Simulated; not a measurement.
# NaScSe2: complex band structure, part 3 of 3

Aim: relax a made-up compound, NaScSe2, and see how good a tunnel barrier it would be. It is built by putting Na for Ag, Se for S in the ScAgS2 structure of space group R3m, with the volume rescaled by atomic radii. The parent structure comes from the Materials Project.

r2SCAN DFT, plane waves, PAW files (the session's first sound run).

So far, gap on path (eV): step 3 (band edges) 1.80.

The structure was built from a prototype and need not be the compound's stable phase.

### 6. Band edges at another level, cutoff 420 eV

This step: PBE DFT, plane waves, PAW files.

The edges again with PBE, at the same atoms. Against that run the cutoff is 420 eV against 500.

input.yaml

```yaml
crystal:
  lattice:
    - [1.9707788312, 1.1378296887, 7.6038128896]
    - [-1.9707788312, 1.1378296887, 7.6038128896]
    - [0.0, -2.2756593774, 7.6038128896]
  atoms:
    - { symbol: Sc, position: [0.0003822007, 0.0003822007, 0.0003822007] }
    - { symbol: Na, position: [0.1497867768, 0.1497867768, 0.1497867768] }
    - { symbol: Se, position: [0.2716751459, 0.2716751459, 0.2716751459] }
    - { symbol: Se, position: [0.7371568766, 0.7371568766, 0.7371568766] }
kpoints:
  mp_grid: { grid: [8, 8, 8] }
  band_path: { path: [VBM, CBM], npoints: 30 }
scf:
  occupations: { method: fixed }
hamiltonian:
  xc: pbe
output:
  eigenvalues: true
```

Started as:

```sh
dft run input.yaml --threads 2 --pin off --max-ram 4096MiB --backend cpu --events-out ev --progress --plain --runs-dir out
```

Numbers of over 12 decimals in the logs are rounded to 6 here.

What it wrote:

```text
[...]
Crystal: 4 atoms, lattice volume = 102.305 Å³
Basis set: ecut = 420 eV, 2035 PW (Γ), FFT grids on a1−a3, a2−a3, a3
Bands: 32, of which v1, the nominal top of the filled ones, is band 26 counted from 1 (25 counted from 0)
Symmetry: 6 space group operations
[...]
k-points: 65 of 512 (time reversal used)
[...]
SCF iter   1: F=—  HF=-14566.400325 eV  |F-HF|=—  |Δ(HF+E_count)|=         —  Δρ=1.01e-3  dr2=2.89e-3  ethr=1.77e-3  ⟨swp⟩=4.0  Hψ=7145  notcnv=0  defer=136
[...]
SCF iter   7: F=-14566.400022 eV  HF=-14566.400022 eV  |F-HF|=8.63e-8  |Δ(HF+E_count)|=   2.90e-7  Δρ=4.84e-6  dr2=3.19e-8  ethr=1.92e-10  ⟨swp⟩=8.0  Hψ=6771  notcnv=0
SCF 1 converged in 7 iterations: F = -14566.400022 eV  dr2 = 3.19e-8
[...]
SCF converged after 7 iterations
Free energy (F): -14566.400022 eV
[...]
Internal energy: -14566.400022 eV  (E = F + TS)
E sigma→0 (E₀):  -14566.400022 eV
Fermi energy:    6.136089 eV
[...]
--- Band table (eV; the first three rows and the last of 65) ---
  k-point 0: bands = [... 22 lower, 4.4803, 5.2758, 6.1361, 6.1361, 8.0675, 8.1342, 8.1342, 8.9419, ... 2 higher]
  k-point 1: bands = [... 22 lower, 4.5022, 5.2761, 5.5054, 5.8714, 8.0822, 8.2380, 8.3824, 9.4067, ... 2 higher]
  k-point 2: bands = [... 22 lower, 4.0214, 4.5424, 5.3938, 5.4196, 7.9070, 8.5762, 8.7323, 9.3095, ... 2 higher]
  k-point 64: bands = [... 22 lower, 4.4831, 4.4831, 6.1271, 6.1271, 8.1344, 8.1344, 8.4191, 10.2520, ... 2 higher]
```

Run time: 17 s. Hardware: 2 threads of Arm Neoverse V2, shared host; peak memory 0.43 GiB; 34 s of CPU time.

This step gave:

| Item | Value |
| --- | --- |
| free energy | -14566.4000 eV |
| Fermi energy | 6.136 eV |
| gap on the k-mesh | 1.421 eV |
| gap on path | 1.421 eV, by band count; negative where bands overlap |
| direct gap on path | 1.931 eV |

The electronic bands at the labelled points (eV, zero at the Fermi level (highest filled level under fixed occupations); v1 is the highest filled band, c1 the lowest empty one):

| point | v4 | v3 | v2 | v1 | c1 | c2 | c3 | c4 |
| --- | --- | --- | --- | --- | --- | --- | --- | --- |
| VBM | -1.66 | -0.86 | 0.00 | 0.00 | 1.93 | 2.00 | 2.00 | 2.81 |
| halfway | -2.04 | -1.60 | -0.79 | -0.71 | 1.79 | 2.38 | 2.59 | 3.56 |
| CBM | -1.75 | -1.58 | -1.57 | -1.14 | 1.42 | 2.80 | 2.90 | 3.79 |

The searched edges give 1.42 eV, as on the mesh.

For the gap on path, step 3 gave 1.80 eV; this run, with PBE and cutoff 420 eV, gives 1.42 eV.

### 7. Complex bands at another level, cutoff 420 eV

This step: PBE DFT, plane waves, PAW files; complex bands by layer matching along the plane's normal.

The complex bands at that level, over its own gap, at (0, 0) and (-0.5, 0).

input.yaml

```yaml
crystal:
  lattice:
    - [7.937039502, 0.0, 0.0]
    - [0.978694688, 3.818119107, 0.0]
    - [0.978694688, 1.783625633, 3.375901822]
  atoms:
    - { symbol: Sc, position: [0.0011466021, 0.9996177993, 0.9996177993] }
    - { symbol: Na, position: [0.4493603304, 0.8502132232, 0.8502132232] }
    - { symbol: Se, position: [0.8150254377, 0.7283248541, 0.7283248541] }
    - { symbol: Se, position: [0.2114706298, 0.2628431234, 0.2628431234] }
kpoints:
  mp_grid: { grid: [8, 8, 8] }
scf:
  occupations: { method: fixed }
hamiltonian:
  xc: pbe
output:
  eigenvalues: true
  transmission:
    leads: [[0, 0]]
    kpoints: [[0.0, 0.0], [-0.5, 0.0]]
    e_range: [-1.0, 2.42]
    de: 0.09
```

What it wrote:

```text
[...]
Crystal: 4 atoms, lattice volume = 102.305 Å³
Basis set: ecut = 420 eV, 2035 PW (Γ)
Bands: 32, of which v1, the nominal top of the filled ones, is band 26 counted from 1 (25 counted from 0)
Symmetry: 6 space group operations
[...]
k-points: 65 of 512 (time reversal used)
[...]
SCF iter   1: F=—  HF=-14566.400323 eV  |F-HF|=—  |Δ(HF+E_count)|=         —  Δρ=1.00e-3  dr2=2.89e-3  ethr=1.77e-3  ⟨swp⟩=4.0  Hψ=7151  notcnv=0  defer=133
[...]
SCF iter   7: F=-14566.400022 eV  HF=-14566.400022 eV  |F-HF|=8.32e-8  |Δ(HF+E_count)|=   2.34e-7  Δρ=4.88e-6  dr2=3.20e-8  ethr=1.92e-10  ⟨swp⟩=8.0  Hψ=6695  notcnv=0
SCF 1 converged in 7 iterations: F = -14566.400022 eV  dr2 = 3.20e-8
[...]
transmission: 5 of 10 steps passed
transmission: 10 of 10 steps passed
SCF converged after 7 iterations
Free energy (F): -14566.400022 eV
[...]
Internal energy: -14566.400022 eV  (E = F + TS)
E sigma→0 (E₀):  -14566.400022 eV
Fermi energy:    6.136087 eV
[...]
--- Band table (eV; the first three rows and the last of 65) ---
  k-point 0: bands = [... 22 lower, 4.4803, 5.2758, 6.1361, 6.1361, 8.0675, 8.1342, 8.1342, 8.9419, ... 2 higher]
  k-point 1: bands = [... 22 lower, 4.5022, 5.2761, 5.5054, 5.8714, 8.0822, 8.2380, 8.3824, 9.4067, ... 2 higher]
  k-point 2: bands = [... 22 lower, 4.0214, 4.5424, 5.3938, 5.4196, 7.9070, 8.5762, 8.7323, 9.3095, ... 2 higher]
  k-point 64: bands = [... 22 lower, 4.4831, 4.4831, 6.1271, 6.1271, 8.1344, 8.1344, 8.4191, 10.2520, ... 2 higher]
--- Transmission ---
  basis      : 267 plane waves across, 5 finite elements along
  points     : 2, as listed
[...]
crystal 0  : Se2Na1Sc1, at the sites [0, 0], period 3.3759 Å: whole cells are its period
[...]
channels       : 0.000000e0 a spin
[...]
slowest decay  : 0.1536 /Å at (0.0000, 0.0000)
```

Wall time 35 s (2 threads); peak memory 0.79 GiB; 69 s of CPU time.

This step gave:

- level to which the leads are filled: 0.7104 eV from the Fermi level
- decay constant at the filling level, zone centre: 0.1536 Å⁻¹
- decay constant at the filling level, slowest listed point: 0.1536 Å⁻¹

K parallel (0, 0); values up to 1.5 1/Å, a degenerate pair printed once or twice; energies at which all values exceed this have no row. Im kz of the slowest decaying states against energy, zero at the highest filled level on the SCF mesh:

```csv
energy (eV),decay 1 (Å⁻¹),decay 2 (Å⁻¹),decay 3 (Å⁻¹),decay 4 (Å⁻¹)
-1.00,0.107,0.430,0.751,0.864
-0.82,0.437,0.780,0.837,1.02
-0.73,0.441,0.790,0.823,1.01
-0.55,0.0939,0.446,0.794,0.804
-0.46,0.151,0.449,0.779,0.808
-0.28,0.218,0.452,0.748,0.813
-0.19,0.242,0.454,0.733,0.814
-0.01,0.279,0.456,0.700,0.814
0.08,0.0596,0.113,0.294,0.456
0.26,0.103,0.190,0.318,0.455
0.35,0.118,0.213,0.328,0.455
0.53,0.139,0.245,0.345,0.452
0.62,0.147,0.256,0.352,0.450
0.80,0.159,0.270,0.362,0.444
0.89,0.164,0.273,0.366,0.440
1.07,0.170,0.274,0.370,0.428
1.16,0.172,0.271,0.371,0.419
1.34,0.172,0.260,0.370,0.378
1.43,0.171,0.250,0.316,0.368
1.61,0.165,0.222,0.313,0.359
1.70,0.160,0.201,0.273,0.351
1.88,0.133,0.136,0.144,0.327
1.97,0.0460,0.0688,0.0904,0.311
2.15,0.198,0.288,0.394,0.634
2.24,0.225,0.282,0.382,0.617
2.42,0.155,0.274,0.348,0.353
```

K parallel (0, 0). Re kz of states that move upwards against energy, zero at the highest filled level on the SCF mesh:

```
energy (eV)  channel 1 (Å⁻¹)  channel 2 (Å⁻¹)  channel 3 (Å⁻¹)  channel 4 (Å⁻¹)
      -1.00           -0.670           -0.587           -0.257                -
      -0.82           -0.528           -0.507           -0.225           0.0708
      -0.64           -0.423           -0.389           -0.197            0.220
      -0.46           -0.331           -0.159                -                -
      -0.28           -0.241           -0.120                -                -
      -0.10           -0.134          -0.0691                -                -
      -0.01          -0.0411          -0.0214                -                -
       0.17                -                -                -                -
       0.35                -                -                -                -
       0.53                -                -                -                -
       0.71                -                -                -                -
       0.89                -                -                -                -
       1.07                -                -                -                -
       1.25                -                -                -                -
       1.43                -                -                -                -
       1.52                -                -                -                -
       1.70           -0.551                -                -                -
       1.88           -0.338                -                -                -
       2.06            0.106            0.187                -                -
       2.24            0.229            0.344                -                -
       2.42            0.336            0.454                -                -
```

K parallel (-0.5, 0); values up to 1.5 1/Å, a degenerate pair printed once or twice; energies at which all values exceed this have no row. Im kz of the slowest decaying states against energy, zero at the highest filled level on the SCF mesh:

| energy (eV) | decay 1 (Å⁻¹) | decay 2 (Å⁻¹) | decay 3 (Å⁻¹) | decay 4 (Å⁻¹) |
| --- | --- | --- | --- | --- |
| -1.00 | 0.390 | 0.746 | 0.872 | 1.17 |
| -0.82 | 0.172 | 0.401 | 0.773 | 0.853 |
| -0.73 | 0.208 | 0.406 | 0.782 | 0.843 |
| -0.55 | 0.259 | 0.413 | 0.795 | 0.823 |
| -0.46 | 0.278 | 0.416 | 0.799 | 0.813 |
| -0.28 | 0.308 | 0.420 | 0.792 | 0.803 |
| -0.19 | 0.319 | 0.421 | 0.782 | 0.804 |
| -0.01 | 0.338 | 0.421 | 0.760 | 0.803 |
| 0.08 | 0.0654 | 0.119 | 0.345 | 0.420 |
| 0.26 | 0.109 | 0.193 | 0.356 | 0.417 |
| 0.35 | 0.124 | 0.216 | 0.360 | 0.414 |
| 0.53 | 0.146 | 0.247 | 0.365 | 0.407 |
| 0.62 | 0.154 | 0.258 | 0.366 | 0.401 |
| 0.80 | 0.167 | 0.271 | 0.366 | 0.387 |
| 0.89 | 0.171 | 0.275 | 0.365 | 0.377 |
| 1.07 | 0.177 | 0.275 | 0.347 | 0.362 |
| 1.16 | 0.179 | 0.273 | 0.322 | 0.360 |
| 1.34 | 0.178 | 0.212 | 0.261 | 0.359 |
| 1.43 | 0.176 | 0.252 | 0.365 | 0.562 |
| 1.61 | 0.168 | 0.223 | 0.386 | 0.493 |
| 1.70 | 0.160 | 0.203 | 0.391 | 0.467 |
| 1.88 | 0.131 | 0.137 | 0.364 | 0.429 |
| 1.97 | 0.0695 | 0.0883 | 0.331 | 0.413 |
| 2.15 | 0.156 | 0.261 | 0.385 | 0.511 |
| 2.24 | 0.0852 | 0.226 | 0.239 | 0.372 |
| 2.42 | 0.139 | 0.325 | 0.344 | 0.500 |

K parallel (-0.5, 0). The Re kz of states that move upwards by energy, zero at the highest filled level on the SCF mesh:

```csv
energy (eV),channel 1 (Å⁻¹),channel 2 (Å⁻¹),channel 3 (Å⁻¹),channel 4 (Å⁻¹)
-1.00,-0.591,-0.429,-0.208,0.450
-0.82,-0.458,-0.173,-,-
-0.64,-0.357,-0.139,-,-
-0.46,-0.266,-0.102,-,-
-0.28,-0.175,-0.0613,-,-
-0.10,-0.0670,-0.00738,-,-
-0.01,0.0483,0.0542,-,-
0.17,-,-,-,-
0.35,-,-,-,-
0.53,-,-,-,-
0.71,-,-,-,-
0.89,-,-,-,-
1.07,-,-,-,-
1.25,-,-,-,-
1.43,-0.791,-,-,-
1.52,-0.601,-,-,-
1.70,-0.408,-,-,-
1.88,-0.253,-,-,-
2.06,0.168,-,-,-
2.24,0.292,-,-,-
2.42,0.216,0.401,-,-
```

At the listed wavevectors the last open channel is at -0.01 eV and the next at +1.43 eV on the grid. At +0.71 eV, the grid energy nearest the filling level (the middle of the gap on the SCF mesh), the slowest state at the listed wavevectors decays with κ = 0.154 Å⁻¹, its amplitude falling by e over 6.5 Å; the first such run, plane (101), gave 0.178 Å⁻¹.

### 8. Summary of results

| Quantity | Value |
| --- | --- |
| band gap | 1.80 eV |
| least decay constant at mid-gap, normal to (101) | 0.178 Å⁻¹ |
| least decay constant on a mesh, normal to (101) | 0.179 Å⁻¹ |
| least decay constant, PBE | 0.154 Å⁻¹ |

With r2SCAN, the slowest decay at the wavevectors tried is κ = 0.178 Å⁻¹, normal to (101). Through such a film the transmission near mid-gap falls as exp(−2κd), a factor of ten every 6.5 Å. A free electron under a barrier of half the gap would need a mass of 0.13 mₑ to decay at this rate. With PBE the gap goes from 1.80 to 1.42 eV and the decay constant, over the first 2 listed wavevectors, from 0.178 to 0.154 Å⁻¹. The compound is made up by substitution; its stability against other phases and against distortions of the cell's symmetry was not tested. r2SCAN still narrows gaps, if less than LDA and GGA do, so real decay constants are likely larger.

[Logs are printed without paths, hosts, clocks, repeated set-up lines and the standing remarks that a program may print on its own settings, such as how far it seeks lower states.]

[Hosts, paths, dates, database ids (printed as entryN), source tags and the programs' standing remarks are cut or masked in the printed files.]

[New means built here by substitution; the compound itself may be known and measured.]
